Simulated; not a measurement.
**Is VNiAu in the AlB2 type a stable metal?**

Question: is the lattice of VNiAu in the AlB2 type stable, and if so, what are its coupling constant and resistivity?

Calculated with an electronic-structure code; DFT PBE, scalar-relativistic, plane waves, PAW; PAW set soft_1.

The structure was built from a prototype and need not be the compound's stable phase.

## Step 1: The starting structure

Symmetry: P-6m2, No. 187, hexagonal system. The conventional cell has a = 3.578 Å, b = 3.578 Å, c = 3.757 Å, α = 90.00°, β = 90.00°, γ = 120.00°. Nearest to V lie 6 Ni at 2.79 Å and 6 Au at 2.79 Å. Au has 3 Ni at 2.07 Å and 6 V at 2.79 Å nearest. Nearest to Ni lie 3 Au at 2.07 Å and 6 V at 2.79 Å. Farther neighbours are not listed.

## Step 2: Rough relaxation

Large forces or a large pressure at the start call for a first relaxation with loose thresholds.

input.yaml reads:

```yaml
crystal:
  lattice:
    - [3.57806, 0.0, 0.0]
    - [-1.78903, 3.09869, 0.0]
    - [0.0, 0.0, 3.75697]
  atoms:
    - { symbol: V, position: [0.0, 0.0, 0.0] }
    - { symbol: Au, position: [0.33333333, 0.66666667, 0.5] }
    - { symbol: Ni, position: [0.66666667, 0.33333333, 0.5] }
kpoints:
  mp_grid: { grid: [6, 6, 6] }
hamiltonian:
  xc: pbe
  pseudopotentials: { kind: paw, paw: { folder: soft_1 } }
scf:
  occupations: { method: gaussian, width: 0.1 }
output:
  forces: true
  stress: true
  eigenvalues: true
relax:
  adjacent_minimum: "off"
  f_tol: 0.05
  max_steps: 80
  cell: { stress_tol: 0.5 }
```

Started as:

```bash
> dft run input.yaml --threads 4 --pin off --max-ram 12288MiB --backend cpu --events-out ev --progress --plain --runs-dir out
```

Numbers of over 12 decimals in the logs are rounded to 6 here.

The log of the run:

```text
The last accepted step is kept in <dir> (removed where the run ends without a failure and the disk answers)
Engine: dft, x86_64-unknown-linux-gnu
Pseudopotentials: kind: paw
Pseudopotential: V, paw, valence charge 13, recommended cutoff 420 eV (normal), soft_1/V.paw
Pseudopotential: Au, paw, valence charge 19, recommended cutoff 420 eV (normal), soft_1/Au.paw
Pseudopotential: Ni, paw, valence charge 18, recommended cutoff 420 eV (normal), soft_1/Ni.paw
Functional definition: PBE
  parameter kappa = 0.804
  parameter beta = 0.066725
  exchange = pbe_x(kappa = kappa, mu = beta*pi^2/3)
  correlation = pbe_c(beta = beta)
Crystal: 3 atoms, lattice volume = 41.655 Å³
Basis set: ecut = 420 eV, 787 PW (Γ), exchange–correlation on 48×48×54 points (8 copies of the dense FFT grid, shifted against one another)
Bands: 30, of which v1, the nominal top of the filled ones, is band 25 counted from 1 (24 counted from 0)
Symmetry: 12 space group operations
Space group: P-6m2 (ITA 187), of the structure as read, at distance tolerance 3.5e-5 Å
k-points: 28 of 216 (time reversal used)
Non-local potential: V, projectors of the file, l = 0: 3, l = 1: 2, l = 2: 3, l = 3: 1
Non-local potential: Au, projectors of the file, l = 0: 3, l = 1: 2, l = 2: 2, l = 3: 1
Non-local potential: Ni, projectors of the file, l = 0: 3, l = 1: 2, l = 2: 3, l = 3: 1
PAW form: soft (Blöchl's): semilocal exchange-correlation on the pseudo side does not see the compensation charge
PAW one-centre angular grid: V, 590 points (default); XC on 64 Gauss nodes
PAW one-centre angular grid: Au, 590 points (default); XC on 64 Gauss nodes
PAW one-centre angular grid: Ni, 590 points (default); XC on 64 Gauss nodes
Initial density: superposition of atomic densities (chi_scale 0.1, normalization cell, long waves kept (reshape's long-wave potential 0.00 eV rms))
Initial wavefunctions: pseudopotential atomic-orbital guess
Functional: x = pbe(κ = 0.804, μ = 0.219515), c = pbe(β = 0.066725)
SCF iter   1: F=—  HF=-21912.854791 eV  |F-HF|=—  |Δ(HF+E_count)|=         —  Δρ=5.15e-1  dr2=1.69e2  ethr=3.10e-3  ⟨swp⟩=4.8  Hψ=2820  notcnv=0
preconditioner: auto → Kerker (q_TF=auto, 2.813 Å⁻¹)  [metal: Δε(μ)=0.022 eV  Ē_g=5.612 eV  σ=0.100 eV  W_gap=0.12  n_scr=20 (ndim 8)  ℏωp=29.3 eV  f_vac=0.000  D(μ)=7.04/eV (n_scr^D=120)]
SCF iter   2: F=—  HF=-21903.488190 eV  |F-HF|=—  |Δ(HF+E_count)|=    9.37e0  Δρ=2.87e-1  dr2=5.90e1  ethr=3.10e-3  ⟨swp⟩=3.1  Hψ=2014  notcnv=0  defer=2
SCF iter   3: F=—  HF=-21899.567835 eV  |F-HF|=—  |Δ(HF+E_count)|=    3.92e0  Δρ=1.60e-1  dr2=1.75e1  ethr=3.10e-3  ⟨swp⟩=3.0  Hψ=1791  notcnv=0  defer=1
SCF iter   4: F=—  HF=-21898.565882 eV  |F-HF|=—  |Δ(HF+E_count)|=    1.00e0  Δρ=8.23e-2  dr2=4.19e0  ethr=3.10e-3  ⟨swp⟩=2.4  Hψ=1404  notcnv=0  defer=1
SCF iter   5: F=—  HF=-21898.304438 eV  |F-HF|=—  |Δ(HF+E_count)|=   2.61e-1  Δρ=4.97e-2  dr2=7.77e-1  ethr=3.10e-3  ⟨swp⟩=2.0  Hψ=1172  notcnv=0  defer=1
SCF iter   6: F=—  HF=-21898.291331 eV  |F-HF|=—  |Δ(HF+E_count)|=   1.31e-2  Δρ=7.23e-3  dr2=2.98e-2  ethr=1.55e-3  ⟨swp⟩=2.0  Hψ=1024  notcnv=0
SCF iter   7: F=—  HF=-21898.288191 eV  |F-HF|=—  |Δ(HF+E_count)|=   3.14e-3  Δρ=4.57e-3  dr2=5.73e-3  ethr=5.95e-5  ⟨swp⟩=1.3  Hψ=889  notcnv=0
SCF iter   8: F=—  HF=-21898.287057 eV  |F-HF|=—  |Δ(HF+E_count)|=   1.13e-3  Δρ=1.84e-3  dr2=2.73e-3  ethr=1.15e-5  ⟨swp⟩=1.0  Hψ=849  notcnv=0
SCF iter   9: F=—  HF=-21898.286822 eV  |F-HF|=—  |Δ(HF+E_count)|=   2.36e-4  Δρ=9.36e-4  dr2=4.93e-4  ethr=5.46e-6  ⟨swp⟩=1.0  Hψ=879  notcnv=0
SCF iter  10: F=—  HF=-21898.286762 eV  |F-HF|=—  |Δ(HF+E_count)|=   5.95e-5  Δρ=2.85e-4  dr2=2.46e-5  ethr=9.86e-7  ⟨swp⟩=2.1  Hψ=1166  notcnv=0
SCF iter  11: F=—  HF=-21898.286741 eV  |F-HF|=—  |Δ(HF+E_count)|=   2.15e-5  Δρ=8.94e-5  dr2=3.46e-6  ethr=4.92e-8  ⟨swp⟩=2.0  Hψ=1390  notcnv=0
SCF iter  12: F=—  HF=-21898.286741 eV  |F-HF|=—  |Δ(HF+E_count)|=   1.13e-8  Δρ=4.71e-5  dr2=1.02e-6  ethr=6.92e-9  ⟨swp⟩=1.1  Hψ=848  notcnv=0
SCF iter  13: F=-21898.286741 eV  HF=-21898.286741 eV  |F-HF|=4.59e-8  |Δ(HF+E_count)|=   5.08e-8  Δρ=1.19e-5  dr2=5.30e-8  ethr=2.00e-10  ⟨swp⟩=3.3  Hψ=3252  notcnv=0
SCF 1 converged in 13 iterations: F = -21898.286741 eV  dr2 = 5.30e-8
  greatest PAW one-centre occupation: 1.001 electrons in one spin orbital (limit 2), on the Ni atom at site 2 (counted from 0), in its partial waves of l = 1
relax step   1: F+E_penalty+E_count = -21898.28674058 eV  Δ(F+E_penalty+E_count) = +0.000e0 eV  max|allowed force component| = 3.045e-16 eV/Å  Δτ_max = 0.0000 Å  P = +57.245 GPa  Ω = 41.655 Å³  (13 SCF iters, dr2 threshold 1.00e-7 eV, accepted)
Crystal: 3 atoms, lattice volume = 45.500 Å³
Basis set: ecut = 420 eV, 889 PW (Γ), exchange–correlation on 48×48×54 points (8 copies of the dense FFT grid, shifted against one another)
Initial density: handed on by an earlier stage of this run
Initial wavefunctions: those handed on with the density
iter 1 solved again at ethr=2.11e-3 eV; its pass at ethr=3.10e-3 eV (dr2=1.06e0 eV) is discarded
SCF iter   1: F=—  HF=-21900.109768 eV  |F-HF|=—  |Δ(HF+E_count)|=         —  Δρ=3.76e-2  dr2=1.06e0  ethr=2.11e-3  ⟨swp⟩=1.0  Hψ=4759  notcnv=0
preconditioner: auto → Kerker (q_TF=auto, 2.772 Å⁻¹)  [metal: Δε(μ)=0.003 eV  Ē_g=5.347 eV  σ=0.100 eV  W_gap=0.02  n_scr=20 (ndim 8)  ℏωp=28.1 eV  f_vac=0.000  D(μ)=8.05/eV (n_scr^D=144)]
SCF iter   2: F=—  HF=-21899.999844 eV  |F-HF|=—  |Δ(HF+E_count)|=   1.10e-1  Δρ=1.35e-2  dr2=1.69e-1  ethr=2.11e-3  ⟨swp⟩=2.0  Hψ=955  notcnv=0
SCF iter   3: F=—  HF=-21899.976184 eV  |F-HF|=—  |Δ(HF+E_count)|=   2.37e-2  Δρ=5.38e-3  dr2=1.34e-2  ethr=3.38e-4  ⟨swp⟩=1.2  Hψ=1071  notcnv=0  defer=1
SCF iter   4: F=—  HF=-21899.974231 eV  |F-HF|=—  |Δ(HF+E_count)|=   1.95e-3  Δρ=3.41e-3  dr2=4.27e-3  ethr=2.67e-5  ⟨swp⟩=2.4  Hψ=1412  notcnv=0  defer=1
SCF iter   5: F=—  HF=-21899.973668 eV  |F-HF|=—  |Δ(HF+E_count)|=   5.63e-4  Δρ=8.31e-4  dr2=3.45e-4  ethr=8.54e-6  ⟨swp⟩=2.2  Hψ=1129  notcnv=0  defer=1
SCF iter   6: F=—  HF=-21899.973577 eV  |F-HF|=—  |Δ(HF+E_count)|=   9.12e-5  Δρ=3.18e-4  dr2=5.71e-5  ethr=6.91e-7  ⟨swp⟩=2.1  Hψ=1105  notcnv=0  defer=1
SCF iter   7: F=—  HF=-21899.973512 eV  |F-HF|=—  |Δ(HF+E_count)|=   6.48e-5  Δρ=2.51e-4  dr2=2.62e-5  ethr=1.14e-7  ⟨swp⟩=2.3  Hψ=1161  notcnv=0  defer=1
SCF iter   8: F=—  HF=-21899.973511 eV  |F-HF|=—  |Δ(HF+E_count)|=   1.08e-6  Δρ=6.77e-5  dr2=2.18e-6  ethr=5.23e-8  ⟨swp⟩=1.0  Hψ=838  notcnv=0  defer=1
SCF iter   9: F=—  HF=-21899.973510 eV  |F-HF|=—  |Δ(HF+E_count)|=   4.50e-7  Δρ=3.12e-5  dr2=6.04e-7  ethr=4.36e-9  ⟨swp⟩=2.4  Hψ=1330  notcnv=0  defer=1
[...]
relax step   5: F+E_penalty+E_count = -21902.09459167 eV  Δ(F+E_penalty+E_count) = -4.711e-1 eV  max|allowed force component| = 5.320e-17 eV/Å  Δτ_max = 0.0000 Å  P = -0.283 GPa  Ω = 45.569 Å³  energy of the carried Pulay correction = -4.050e-3 eV  (7 SCF iters, dr2 threshold 3.00e-7 eV, accepted)
relax step   6: F+E_penalty+E_count = -21902.50276808 eV  Δ(F+E_penalty+E_count) = -4.082e-1 eV  max|allowed force component| = 5.050e-17 eV/Å  Δτ_max = 0.0000 Å  P = -0.859 GPa  Ω = 44.092 Å³  energy of the carried Pulay correction = -3.046e-3 eV  (8 SCF iters, dr2 threshold 3.00e-7 eV, accepted)
relax step   7: F+E_penalty+E_count = -21902.85368312 eV  Δ(F+E_penalty+E_count) = -3.509e-1 eV  max|allowed force component| = 5.281e-17 eV/Å  Δτ_max = 0.0000 Å  P = -0.164 GPa  Ω = 42.477 Å³  energy of the carried Pulay correction = -1.888e-3 eV  (7 SCF iters, dr2 threshold 3.00e-7 eV, accepted)
relax step   8: F+E_penalty+E_count = -21903.04129870 eV  Δ(F+E_penalty+E_count) = -1.876e-1 eV  max|allowed force component| = 1.110e-16 eV/Å  Δτ_max = 0.0000 Å  P = +2.835 GPa  Ω = 40.777 Å³  energy of the carried Pulay correction = -5.941e-4 eV  (7 SCF iters, dr2 threshold 3.00e-7 eV, accepted)
relax step   9: F+E_penalty+E_count = -21903.04790735 eV  Δ(F+E_penalty+E_count) = -6.609e-3 eV  max|allowed force component| = 6.476e-17 eV/Å  Δτ_max = 0.0000 Å  P = +1.578 GPa  Ω = 40.735 Å³  energy of the carried Pulay correction = -6.161e-4 eV  (6 SCF iters, dr2 threshold 3.00e-7 eV, accepted)
relax step  10: F+E_penalty+E_count = -21903.05102510 eV  Δ(F+E_penalty+E_count) = -3.118e-3 eV  max|allowed force component| = 1.126e-16 eV/Å  Δτ_max = 0.0000 Å  P = -1.190 GPa  Ω = 41.292 Å³  energy of the carried Pulay correction = -1.084e-3 eV  (7 SCF iters, dr2 threshold 3.00e-7 eV, accepted)
relax step  11: F+E_penalty+E_count = -21903.05207373 eV  Δ(F+E_penalty+E_count) = -1.049e-3 eV  max|allowed force component| = 6.630e-17 eV/Å  Δτ_max = 0.0000 Å  P = +0.020 GPa  Ω = 41.071 Å³  energy of the carried Pulay correction = -8.926e-4 eV  (6 SCF iters, dr2 threshold 3.00e-7 eV, accepted)
relax step  12: F+E_penalty+E_count = -21903.20282988 eV  Δ(F+E_penalty+E_count) = -1.508e-1 eV  max|allowed force component| = 6.322e-17 eV/Å  Δτ_max = 0.0000 Å  P = +5.484 GPa  Ω = 41.071 Å³  stress off target by 8.14e0 GPa  SCF on the basis re-selected at this cell (its energy is not comparable with the rows above)  (7 SCF iters)
relax step  13: F+E_penalty+E_count = -21903.23231814 eV  Δ(F+E_penalty+E_count) = -2.949e-2 eV  max|allowed force component| = 1.110e-16 eV/Å  Δτ_max = 0.0000 Å  P = +1.618 GPa  Ω = 41.838 Å³  energy of the carried Pulay correction = -5.221e-4 eV  (6 SCF iters, dr2 threshold 3.00e-7 eV, accepted)
relax step  14: F+E_penalty+E_count = -21903.23525602 eV  Δ(F+E_penalty+E_count) = -2.938e-3 eV  max|allowed force component| = 7.556e-17 eV/Å  Δτ_max = 0.0000 Å  P = -0.149 GPa  Ω = 42.232 Å³  energy of the carried Pulay correction = -7.865e-4 eV  (6 SCF iters, dr2 threshold 3.00e-7 eV, accepted)
iter 1 solved again at ethr=3.18e-8 eV; its pass at ethr=3.10e-3 eV (dr2=1.59e-5 eV) is discarded
SCF iter   1: F=—  HF=-21903.235392 eV  |F-HF|=—  |Δ(HF+E_count)|=         —  Δρ=7.96e-4  dr2=5.81e-6  ethr=3.18e-8  ⟨swp⟩=3.0  Hψ=5281  notcnv=0
preconditioner: auto → none  [metal: Δε(μ)=0.079 eV  Ē_g=5.226 eV  σ=0.100 eV  W_gap=0.38  n_scr=8 (ndim 8)  ℏωp=29.1 eV  f_vac=0.000  D(μ)=2.53/eV (n_scr^D=26)]
SCF iter   2: F=—  HF=-21903.235899 eV  |F-HF|=—  |Δ(HF+E_count)|=   5.08e-4  Δρ=3.98e-4  dr2=1.48e-6  ethr=1.16e-8  ⟨swp⟩=1.0  Hψ=840  notcnv=0
SCF iter   3: F=—  HF=-21903.236052 eV  |F-HF|=—  |Δ(HF+E_count)|=   1.53e-4  Δρ=1.33e-5  dr2=2.77e-8  ethr=2.96e-9  ⟨swp⟩=1.1  Hψ=843  notcnv=0
iter 4 did not close the SCF: its close was put off for the readings that it lacked (scf_convergence_deferred on its scf_iter line)
SCF iter   4: F=-21903.236052 eV  HF=-21903.236052 eV  |F-HF|=6.11e-10  |Δ(HF+E_count)|=   7.01e-8  Δρ=2.90e-6  dr2=2.10e-9  ethr=5.54e-11  ⟨swp⟩=2.1  Hψ=1245  notcnv=0
iter 5 did not close the SCF: its close was put off for the readings that it lacked (scf_convergence_deferred on its scf_iter line)
SCF iter   5: F=-21903.236052 eV  HF=-21903.236052 eV  |F-HF|=1.27e-10  |Δ(HF+E_count)|=   1.29e-9  Δρ=6.96e-7  dr2=1.57e-10  ethr=4.20e-12  ⟨swp⟩=2.7  Hψ=1237  notcnv=0
SCF iter   6: F=-21903.236052 eV  HF=-21903.236052 eV  |F-HF|=7.28e-12  |Δ(HF+E_count)|=  1.82e-11  Δρ=9.71e-8  dr2=3.08e-12  ethr=1.00e-12  ⟨swp⟩=2.1  Hψ=2468  notcnv=0
SCF 15 converged in 6 iterations: F = -21903.236052 eV  dr2 = 3.08e-12
relax step  15: F+E_penalty+E_count = -21903.23605246 eV  Δ(F+E_penalty+E_count) = -7.964e-4 eV  max|allowed force component| = 7.556e-17 eV/Å  Δτ_max = 0.0000 Å  P = -0.151 GPa  Ω = 42.232 Å³  stress off target by 1.53e-1 GPa  SCF on the basis re-selected at this cell (its energy is not comparable with the rows above)  (6 SCF iters)
basis re-selected at this cell: Δ(F+E_penalty+E_count) = -7.964e-4 eV, ΔP = -0.003 GPa vs the last step (what re-selecting the basis moved, of the pressure what is left beyond the Pulay correction that the steps carried, after the strain that the cell walked since its last selection, with what the two solves' SCF thresholds leave and, on support functions, any second-order correction that the steps lacked; it is no m [...]
SCF converged after 6 iterations
Free energy (F): -21903.236052 eV
Harris-Foulkes:  -21903.236052 eV  (|F-HF|=7.28e-12)
Internal energy: -21903.223407 eV  (E = F + TS)
E sigma→0 (E₀):  -21903.229730 eV
Entropy (-TS):   -0.012645 eV (-4.215 meV/atom)
Fermi energy:    18.323531 eV
--- Per-component energies (eV) ---
  E_band       = -666.495174
  E_kinetic    = 1210.578749
  E_local      = -5780.542971  (includes V_loc(G=0)·N_el)
  E_nonlocal   = 58.712527
  E_hartree    = 2801.217833
  E_xc         = -443.711632
  E_vxc        = -553.366349  (∫ρ·V_xc dr)
  E_paw        = -12511.674632  (= ΣΔE_a)
  E_vpaw       = -1204.316320  (= ΣTr[D̂ρ^β])
  E_aug_tail   = 0.003601  (compensation charges beyond the density's cutoff)
  E_ewald      = -7237.806883
  E_smearing   = -0.012645  (= −TS)
  E_closure    = 0.000000  (closes the sum)
  Σ components = -21903.236052   (vs F -21903.236052, Δ=0.00e0)
--- Forces (eV/Å), atoms counted from 1 ---
  atom   1  V      0.00000000    -0.00000000     0.00000000
  atom   2  Au     0.00000000    -0.00000000     0.00000000
  atom   3  Ni     0.00000000     0.00000000     0.00000000
  max |Σ_I F_I| component: 5.09e-17 eV/Å
--- Stress (GPa, compression-positive) ---
       -0.150694      -0.000000       0.000000
       -0.000000      -0.150694       0.000000
        0.000000       0.000000      -0.152652
  P = ⅓ Tr σ = -0.1513 GPa (-1.513 kbar)
--- Band table (eV; the first three rows and the last of 28) ---
  k-point 0: bands = [... 21 lower, 17.2198, 17.4362, 17.4362, 17.6281, 17.6281, 20.2634, 20.2634, 24.0192, ... 1 higher]
  k-point 1: bands = [... 21 lower, 17.1766, 17.1766, 17.9089, 18.3169, 18.3169, 19.8319, 19.8319, 24.1755, ... 1 higher]
  k-point 2: bands = [... 21 lower, 16.6878, 17.3611, 19.2675, 19.2675, 19.3354, 19.3354, 19.4067, 23.7489, ... 1 higher]
  k-point 27: bands = [... 21 lower, 17.8463, 18.1819, 18.1909, 18.4837, 18.6722, 20.0747, 20.5976, 21.8195, ... 1 higher]
--- Relaxed structure (13 steps of the walk, 13 accepted, 2 SCFs on fresh bases) ---
  F+E_penalty+E_count = -21903.23605246 eV   max|allowed force component| = 7.556e-17 eV/Å   (the final SCF, on the basis selected at the relaxed cell)
  cell:  # Å, volume = 42.2321 Å³
    - [4.334765, 0, 0.0]
    - [-2.167383, 3.754017, 0.0]
    - [0.0, 0.0, 2.595259]
  atoms:
    - { symbol: V, position: [0, 0, 0.0] }
    - { symbol: Au, position: [0.333333, 0.666667, 0.5] }
    - { symbol: Ni, position: [0.666667, 0.333333, 0.5] }
```

It took 34 s on 4 threads of Intel Xeon Platinum 8488C (Sapphire Rapids), shared host; peak memory 0.53 GiB.

This run has no spin polarisation, although Ni and V can carry a moment.

The steps of the relaxation:

```csv
step,energy less that of the first step (eV),largest force component (eV/Å),pressure (GPa),volume (Å³)
1,0.0000,0.0000,57.25,41.65
2,-1.6868,0.0000,24.45,45.50
3,-2.7219,0.0000,9.24,46.80
4,-3.3368,0.0000,2.57,46.60
5,-3.8079,0.0000,-0.28,45.57
6,-4.2160,0.0000,-0.86,44.09
7,-4.5669,0.0000,-0.16,42.48
8,-4.7546,0.0000,2.83,40.78
9,-4.7612,0.0000,1.58,40.74
10,-4.7643,0.0000,-1.19,41.29
11,-4.7653,0.0000,0.02,41.07
12*,-4.9161,0.0000,5.48,41.07
13,-4.9456,0.0000,1.62,41.84
14,-4.9485,0.0000,-0.15,42.23
15*,-4.9493,0.0000,-0.15,42.23
```

Relaxation steps marked * repeat the geometry before them on a plane-wave basis chosen anew for their cell, so energy and pressure can jump there.

The run keeps the 12 symmetry operations that it works with, so distortions that break them were not tested.

```csv
cell as run,before,after,change
a (Å),3.578,4.335,+21.1 %
b (Å),3.578,4.335,+21.1 %
c (Å),3.757,2.595,-30.9 %
volume (Å³/atom),13.88,14.08,+1.4 %
```

The relaxed structure:

```
V Au Ni
1.0
     4.33477    0.00000    0.00000
    -2.16738    3.75402    0.00000
     0.00000    0.00000    2.59526
V Au Ni
1 1 1
Direct
  0.00000 0.00000 0.00000
  0.33333 0.66667 0.50000
  0.66667 0.33333 0.50000
```

Numbers from this step:

| Item | Value |
| --- | --- |
| pressure | -0.1513 GPa |
| volume per atom | 14.08 Å³/atom |
| metallic on mesh | yes |
| gap on the k-mesh | 0 eV |

The largest force is now zero by symmetry and the largest stress component 0.15 GPa.

## Step 3: Relaxation

Lattice constant and positions set the bands and the force constants, so the cell is relaxed first.

input.yaml, the sections that differ from step 2:

```yaml
crystal:
  lattice:
    - [4.3347650283, 0.0, 0.0]
    - [-2.1673825142, 3.754016634, 0.0]
    - [0.0, 0.0, 2.5952589839]
  atoms:
    - { symbol: V, position: [0.0, 0.0, 0.0] }
    - { symbol: Au, position: [0.3333333333, 0.6666666667, 0.5] }
    - { symbol: Ni, position: [0.6666666667, 0.3333333333, 0.5] }
kpoints:
  mp_grid: { grid: [9, 9, 12] }
relax:
  adjacent_minimum: "off"
  f_tol: 0.005
  max_steps: 80
  cell: { stress_tol: 0.05 }
# hamiltonian, scf, output: as in step 2
```

The log of the run:

```text
[the first part of the log is left out]
  E_vxc        = -553.395193  (∫ρ·V_xc dr)
  E_paw        = -12511.503699  (= ΣΔE_a)
  E_vpaw       = -1204.017947  (= ΣTr[D̂ρ^β])
  E_aug_tail   = 0.003599  (compensation charges beyond the density's cutoff)
  E_ewald      = -7238.113791
  E_smearing   = -0.011335  (= −TS)
  E_closure    = 0.000000  (closes the sum)
  Σ components = -21903.253265   (vs F -21903.253265, Δ=0.00e0)
[...]
--- Stress (GPa, compression-positive) ---
       -0.006387       0.000000       0.000000
        0.000000      -0.006387       0.000000
        0.000000       0.000000      -0.012117
  P = ⅓ Tr σ = -0.0083 GPa (-0.083 kbar)
--- Band table (eV; the first three rows and the last of 84) ---
[...]
--- Relaxed structure (3 steps of the walk, 3 accepted, 1 SCFs on fresh bases) ---
[...]
cell:  # Å, volume = 42.2198 Å³
    - [4.319539, 2.876616285641592e-11, 0]
    - [-2.159769, 3.740830, 0]
    - [0, 0, 2.612827]
  atoms:
    - { symbol: V, position: [0, 0, 0] }
    - { symbol: Au, position: [0.333333, 0.666667, 0.500000] }
    - { symbol: Ni, position: [0.666667, 0.333333, 0.500000] }
```

Wall time 16 s (4 threads); peak memory 0.62 GiB; 62 s of CPU time.

Relaxation path:

```csv
step,energy less that of the first step (eV),largest force component (eV/Å),pressure (GPa),volume (Å³)
1,0.0000,0.0000,-0.05,42.23
2,-0.0033,0.0000,0.03,42.21
3,-0.0033,0.0000,-0.01,42.22
4,-0.0032,0.0000,-0.01,42.22
```

The log counts 1 steps on a newly chosen plane-wave basis, not all of them marked here; energy and pressure can jump at such steps.

```csv
"conventional cell, symmetrised",before,after,change
a (Å),4.335,4.320,-0.4 %
b (Å),4.335,4.320,-0.4 %
c (Å),2.595,2.613,+0.7 %
volume (Å³/atom),14.08,14.07,-0.0 %
```

Final coordinates:

```xyz
3
Lattice="4.3195 0.0000 0.0000 -2.1598 3.7408 0.0000 0.0000 0.0000 2.6128" Properties=species:S:1:pos:R:3 pbc="T T T"
V     0.0000    0.0000    0.0000
Au    0.0000    2.4939    1.3064
Ni    2.1598    1.2469    1.3064
```

Numbers from this step:

```
pressure        : -0.008297 GPa
volume per atom : 14.07 Å³/atom
```

The largest force is now zero by symmetry and the largest stress component 0.012 GPa.

(Part 1 of 3 ends here.)

[Logs are printed without paths, hosts, clocks, repeated set-up lines and the standing remarks that a program may print on its own settings, such as how far it seeks lower states.]

[Hosts, paths, dates, database ids (printed as entryN), source tags and the programs' standing remarks are cut or masked in the printed files.]
